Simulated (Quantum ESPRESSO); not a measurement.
**InP (3C polytype, cell built by hand): band edges, effective masses and transport**

Wanted: the gap, valleys, effective masses and constant-relaxation-time transport of InP (3C polytype, cell built by hand).

Program: Quantum ESPRESSO 7.5. Level of theory: DFT PBEsol, scalar-relativistic, plane waves, GBRV ultrasoft pseudopotentials. Results are calculated unless marked as measured.

**1. The structure**

Symmetry: F-43m, No. 216, cubic system. The conventional cell has a = 5.869 Å, b = 5.869 Å, c = 5.869 Å, α = 90.00°, β = 90.00°, γ = 90.00°. Nearest to In lie 4 P at 2.54 Å. Nearest to P lie 4 In at 2.54 Å. Farther neighbours are not listed.

**2. A first look on a coarse mesh**

A cheap first run: it tells metal from semiconductor and sets the mesh and the occupations of what follows.

File probe.in:

```
 &control
    calculation='scf',
    prefix='x',
    outdir='./tmp',
    pseudo_dir='./pseudo',
    tprnfor=.true.,
    tstress=.true.,
    verbosity='high',
 /
 &system
    ibrav=0,
    nat=2,
    ntyp=2,
    ecutwfc=40.0,
    ecutrho=240.0,
    occupations='smearing',
    smearing='gaussian',
    degauss=0.01,
 /
 &electrons
    conv_thr=1.0d-07,
    mixing_beta=0.7,
    electron_maxstep=100,
 /
ATOMIC_SPECIES
 In    114.8180  In.upf
 P      30.9738  P.upf
CELL_PARAMETERS angstrom
     0.000000000    2.934493000    2.934493000
     2.934493000    0.000000000    2.934493000
     2.934493000    2.934493000    0.000000000
ATOMIC_POSITIONS crystal
 In     0.000000000   0.000000000   0.000000000
 P      0.750000000   0.750000000   0.750000000
K_POINTS automatic
 6 6 6 0 0 0
```

Launch:

```bash
OMP_NUM_THREADS=1 mpirun -n 4 pw.x -nk 4 -in probe.in > probe.out
```

What it wrote:

```text
Program PWSCF v.7.5

     This program is part of the open-source Quantum ESPRESSO suite
     for quantum simulation of materials; please cite
         "P. Giannozzi et al., J. Phys.:Condens. Matter 21 395502 (2009);
         "P. Giannozzi et al., J. Phys.:Condens. Matter 29 465901 (2017);
         "P. Giannozzi et al., J. Chem. Phys. 152 154105 (2020);
     in publications or presentations arising from this work. More details at

     Message from routine setup:
     using ibrav=0 with symmetry is DISCOURAGED, use correct ibrav instead

     G-vector sticks info
     --------------------
     sticks:   dense  smooth     PW     G-vecs:    dense   smooth      PW
     Sum        1027     673    211                21547    11575    1989

     Using Slab Decomposition

     bravais-lattice index     =            0
     lattice parameter (alat)  =       7.8424  a.u.
     unit-cell volume          =     341.0561 (a.u.)^3
     number of atoms/cell      =            2
     number of atomic types    =            2
     number of electrons       =        18.00
     number of Kohn-Sham states=           13
     kinetic-energy cutoff     =      40.0000  Ry
     charge density cutoff     =     240.0000  Ry
     scf convergence threshold =      1.0E-07
     mixing beta               =       0.7000
     number of iterations used =            8  plain     mixing
     Exchange-correlation= SLA  PW   PSX  PSC
                           (   1   4  10   8   0   0   0)

     celldm(1)=   7.842363  celldm(2)=   0.000000  celldm(3)=   0.000000
     celldm(4)=   0.000000  celldm(5)=   0.000000  celldm(6)=   0.000000

     crystal axes: (cart. coord. in units of alat)
               a(1) = (   0.000000   0.707107   0.707107 )
               a(2) = (   0.707107   0.000000   0.707107 )
               a(3) = (   0.707107   0.707107   0.000000 )

     reciprocal axes: (cart. coord. in units 2 pi/alat)
               b(1) = ( -0.707107  0.707107  0.707107 )
               b(2) = (  0.707107 -0.707107  0.707107 )
               b(3) = (  0.707107  0.707107 -0.707107 )

     PseudoPot. # 1 for In read from file:
     ./pseudo/In.upf
     Pseudo is Ultrasoft + core correction, Zval = 13.0
     Using radial grid of  889 points,  6 beta functions with:
                l(1) =   0
                l(2) =   0
                l(3) =   1
                l(4) =   1
                l(5) =   2
                l(6) =   2
     Q(r) pseudized with  6 coefficients,  rinner =    1.400   1.400   1.400
                                                       1.400   1.400

     PseudoPot. # 2 for P  read from file:
     ./pseudo/P.upf
     Pseudo is Ultrasoft + core correction, Zval =  5.0
     Using radial grid of  903 points,  6 beta functions with:
                l(1) =   0
                l(2) =   0
                l(3) =   1
                l(4) =   1
                l(5) =   2
                l(6) =   2
     Q(r) pseudized with  8 coefficients,  rinner =    1.300   1.300   1.300
                                                       1.300   1.300

     atomic species   valence    mass     pseudopotential
     In               13.00   114.81800     In( 1.00)
     P                 5.00    30.97380     P ( 1.00)

     24 Sym. Ops. (no inversion) found

                                    s                        frac. trans.

      isym =  1     identity

 cryst.   s( 1) = (     1          0          0      )
                  (     0          1          0      )
                  (     0          0          1      )

 cart.    s( 1) = (  1.0000000 -0.0000000  0.0000000 )
                  ( -0.0000000  1.0000000  0.0000000 )
                  ( -0.0000000  0.0000000  1.0000000 )

      isym =  2     180 deg rotation - cart. axis [0,0,1]

 cryst.   s( 2) = (     0          1         -1      )
                  (     1          0         -1      )
                  (     0          0         -1      )

 cart.    s( 2) = ( -1.0000000  0.0000000  0.0000000 )
                  (  0.0000000 -1.0000000  0.0000000 )
                  (  0.0000000 -0.0000000  1.0000000 )

      isym =  3     180 deg rotation - cart. axis [0,1,0]

 cryst.   s( 3) = (     0         -1          1      )
                  (     0         -1          0      )
                  (     1         -1          0      )

 cart.    s( 3) = ( -1.0000000 -0.0000000 -0.0000000 )
                  (  0.0000000  1.0000000 -0.0000000 )
                  (  0.0000000  0.0000000 -1.0000000 )

      isym =  4     180 deg rotation - cart. axis [1,0,0]

 cryst.   s( 4) = (    -1          0          0      )
                  (    -1          0          1      )
                  (    -1          1          0      )

 cart.    s( 4) = (  1.0000000  0.0000000 -0.0000000 )
                  ( -0.0000000 -1.0000000 -0.0000000 )
                  ( -0.0000000 -0.0000000 -1.0000000 )

      isym =  5     120 deg rotation - cart. axis [-1,-1,-1]

 cryst.   s( 5) = (     0          0          1      )
[...]
cart.    s( 5) = (  0.0000000  1.0000000 -0.0000000 )
[...]
isym =  6     120 deg rotation - cart. axis [-1,1,1]

 cryst.   s( 6) = (     1         -1          0      )
[...]
cart.    s( 6) = ( -0.0000000 -1.0000000 -0.0000000 )
[...]
isym =  7     120 deg rotation - cart. axis [1,1,-1]

 cryst.   s( 7) = (    -1          1          0      )
[...]
cart.    s( 7) = ( -0.0000000  1.0000000  0.0000000 )
[...]
isym =  8     120 deg rotation - cart. axis [1,-1,1]

 cryst.   s( 8) = (     0          0         -1      )
[...]
cart.    s( 8) = (  0.0000000 -1.0000000  0.0000000 )
[...]
isym =  9     120 deg rotation - cart. axis [1,1,1]

 cryst.   s( 9) = (     0          1          0      )
[...]
cart.    s( 9) = ( -0.0000000  0.0000000  1.0000000 )
[...]
isym = 10     120 deg rotation - cart. axis [-1,1,-1]

 cryst.   s(10) = (    -1          0          1      )
[...]
cart.    s(10) = (  0.0000000 -0.0000000  1.0000000 )
[...]
isym = 11     120 deg rotation - cart. axis [1,-1,-1]

 cryst.   s(11) = (     1          0         -1      )
[...]
cart.    s(11) = (  0.0000000  0.0000000 -1.0000000 )
[...]
isym = 12     120 deg rotation - cart. axis [-1,-1,1]

 cryst.   s(12) = (     0         -1          0      )
[...]
1.0000   0.0000   0.0000   0.0000   0.0000

          k = 0.2357 0.0000-0.0000 (  1447 PWs)   bands (ev):

    -7.3731  -7.2937  -7.2937  -7.1783  -7.1588  -4.2692   4.6547   6.0171
     6.0171   9.4052   9.8427  12.0412  12.0412

     occupation numbers
     1.0000   1.0000   1.0000   1.0000   1.0000   1.0000   1.0000   1.0000
     1.0000   0.0000   0.0000   0.0000   0.0000

          k = 0.3536 0.1179-0.1179 (  1448 PWs)   bands (ev):

    -7.4193  -7.2762  -7.2711  -7.1829  -7.1510  -3.6135   2.8504   5.3166
     5.5157   9.4677  10.4859  12.2630  12.7073

     occupation numbers
     1.0000   1.0000   1.0000   1.0000   1.0000   1.0000   1.0000   1.0000
     1.0000   0.0000   0.0000   0.0000   0.0000

          k =-0.2357-0.4714 0.4714 (  1451 PWs)   bands (ev):

    -7.4457  -7.2721  -7.2621  -7.1717  -7.1507  -2.8285   1.3171   4.6429
     5.4363   9.3301  11.1286  12.4744  13.3397

     occupation numbers
     1.0000   1.0000   1.0000   1.0000   1.0000   1.0000   1.0000   1.0000
     1.0000   0.0000   0.0000   0.0000   0.0000

          k =-0.1179-0.3536 0.3536 (  1462 PWs)   bands (ev):

    -7.4337  -7.2755  -7.2698  -7.1648  -7.1603  -3.0490   1.7050   4.4606
     5.8171   9.4571  11.3679  12.1251  13.1058

     occupation numbers
     1.0000   1.0000   1.0000   1.0000   1.0000   1.0000   1.0000   1.0000
     1.0000   0.0000   0.0000   0.0000   0.0000

          k = 0.0000-0.2357 0.2357 (  1464 PWs)   bands (ev):

[...]
occupation numbers
[...]
k = 0.4714 0.0000-0.0000 (  1447 PWs)   bands (ev):

[...]
occupation numbers
[...]
k =-0.1179-0.5893 0.5893 (  1459 PWs)   bands (ev):

[...]
occupation numbers
[...]
k =-0.0000-0.4714 0.4714 (  1464 PWs)   bands (ev):

[...]
occupation numbers
[...]
k =-0.7071 0.0000 0.0000 (  1428 PWs)   bands (ev):

    -7.5031  -7.2187  -7.2148  -7.2148  -7.1319  -2.2844   1.0346   4.4961
     4.4961   8.4828   9.0083  15.8749  16.3100

     occupation numbers
     1.0000   1.0000   1.0000   1.0000   1.0000   1.0000   1.0000   1.0000
     1.0000   0.0000   0.0000   0.0000   0.0000

          k =-0.2357-0.4714 0.7071 (  1470 PWs)   bands (ev):

    -7.4509  -7.2651  -7.2467  -7.1874  -7.1494  -2.9223   1.9110   4.0991
     5.1038  10.3156  10.5190  11.7867  14.2397

     occupation numbers
     1.0000   1.0000   1.0000   1.0000   1.0000   1.0000   1.0000   1.0000
     1.0000   0.0000   0.0000   0.0000   0.0000

          k =-0.1179-0.3536 0.5893 (  1462 PWs)   bands (ev):

    -7.4604  -7.2655  -7.2360  -7.1817  -7.1542  -2.4321   1.2746   3.7040
     4.7372  10.4137  11.0020  12.4410  14.1444

     occupation numbers
     1.0000   1.0000   1.0000   1.0000   1.0000   1.0000   1.0000   1.0000
     1.0000   0.0000   0.0000   0.0000   0.0000

          k =-0.7071 0.2357 0.0000 (  1458 PWs)   bands (ev):

    -7.4797  -7.2474  -7.2231  -7.1959  -7.1457  -2.2237   1.1435   4.0032
     4.0191  10.0168  10.3763  13.5193  13.7893

     occupation numbers
     1.0000   1.0000   1.0000   1.0000   1.0000   1.0000   1.0000   1.0000
     1.0000   0.0000   0.0000   0.0000   0.0000

     the Fermi energy is     7.1452 ev

!    total energy              =    -148.69259302 Ry
     estimated scf accuracy    <       0.00000008 Ry
     smearing contrib. (-TS)   =      -0.00000117 Ry
     internal energy E=F+TS    =    -148.69259185 Ry

     The total energy is F=E-TS. E is the sum of the following terms:
     one-electron contribution =     -55.89217576 Ry
     hartree contribution      =      40.08221624 Ry
     xc contribution           =     -43.28431175 Ry
     ewald contribution        =     -89.59832058 Ry

     convergence has been achieved in   7 iterations

     Forces acting on atoms (cartesian axes, Ry/au):

     atom    1 type  1   force =     0.00000000    0.00000000   -0.00000000
     atom    2 type  2   force =     0.00000000    0.00000000    0.00000000
     The non-local contrib.  to forces
     atom    1 type  1   force =    -0.00000000   -0.00000000    0.00000000
     atom    2 type  2   force =     0.00000000   -0.00000000    0.00000000
     The ionic contribution  to forces
     atom    1 type  1   force =     0.00000000   -0.00000000   -0.00000000
     atom    2 type  2   force =     0.00000000    0.00000000    0.00000000
     The local contribution  to forces
     atom    1 type  1   force =    -0.00000000    0.00000000    0.00000000
     atom    2 type  2   force =     0.00000000    0.00000000    0.00000000
     The core correction contribution to forces
     atom    1 type  1   force =    -0.00000000    0.00000000    0.00000000
     atom    2 type  2   force =    -0.00000000    0.00000000    0.00000000
     The Hubbard contrib.    to forces
     atom    1 type  1   force =     0.00000000    0.00000000    0.00000000
     atom    2 type  2   force =     0.00000000    0.00000000    0.00000000
     The SCF correction term to forces
     atom    1 type  1   force =    -0.00000000    0.00000000    0.00000000
     atom    2 type  2   force =     0.00000000    0.00000000    0.00000000

     Total force =     0.000000     Total SCF correction =     0.000000

     Computing stress (Cartesian axis) and pressure

          total   stress  (Ry/bohr**3)                   (kbar)     P=       -1.95
  -0.00001326   0.00000000  -0.00000000           -1.95        0.00       -0.00
   0.00000000  -0.00001326   0.00000000            0.00       -1.95        0.00
  -0.00000000   0.00000000  -0.00001326           -0.00        0.00       -1.95

     kinetic stress (kbar)  11975.60     -0.00     -0.00
                               -0.00  11975.60      0.00
                               -0.00      0.00  11975.60

     local   stress (kbar)   -796.13      0.00      0.00
                                0.00   -796.13      0.00
                                0.00      0.00   -796.13

     nonloc. stress (kbar)   -482.86     -0.00      0.00
                               -0.00   -482.86      0.00
                                0.00      0.00   -482.86

     hartree stress (kbar)   5762.78      0.00      0.00
                                0.00   5762.78      0.00
                                0.00      0.00   5762.78

     exc-cor stress (kbar)   6386.40      0.00     -0.00
                                0.00   6386.40      0.00
                               -0.00      0.00   6386.40

     corecor stress (kbar)  -9965.82      0.00     -0.00
                                0.00  -9965.82     -0.00
                               -0.00     -0.00  -9965.82

     ewald   stress (kbar) -12881.92      0.00      0.00
                                0.00 -12881.92      0.00
                                0.00      0.00 -12881.92

     hubbard stress (kbar)      0.00      0.00      0.00
                                0.00      0.00      0.00
                                0.00      0.00      0.00

     DFT-D   stress (kbar)      0.00      0.00      0.00
[...]
XDM     stress (kbar)      0.00      0.00      0.00
[...]
dft-nl  stress (kbar)      0.00      0.00      0.00
                                0.00      0.00      0.00
                                0.00      0.00      0.00

     TS-vdW  stress (kbar)      0.00      0.00      0.00
                                0.00      0.00      0.00
                                0.00      0.00      0.00

     MDB     stress (kbar)      0.00      0.00      0.00
                                0.00      0.00      0.00
                                0.00      0.00      0.00

     3D-RISM stress (kbar)      0.00      0.00      0.00
                                0.00      0.00      0.00
                                0.00      0.00      0.00

     Writing all to output data dir ./tmp/x.save/ :
     XML data file, charge density, pseudopotentials, collected wavefunctions

   JOB DONE.
```

Elapsed: 7.5 s, on 4 MPI ranks of Intel Xeon at 2.50GHz (Skylake/Cascade Lake), shared host; peak memory 0.08 GiB.

Numbers from this step:

- free energy: -2023.0658 eV
- energy per atom: -1011.5329 eV
- volume per atom: 25.27 Å³
- pressure: -0.1950 GPa
- gap on the ground-state mesh: 0.5665 eV

The cell starts near rest (-0.2 GPa), and the mesh shows a gap of 0.57 eV.

[end of part 1 of 6]

[Launcher and loader lines and one remark on files are left out of these logs.]

[Logs are printed without paths, hosts, clocks, repeated set-up lines and the standing remarks that a program may print on its own settings, such as how far it seeks lower states.]

[Hosts, paths, dates, database ids (printed as entryN), source tags and the programs' standing remarks are cut or masked in the printed files.]
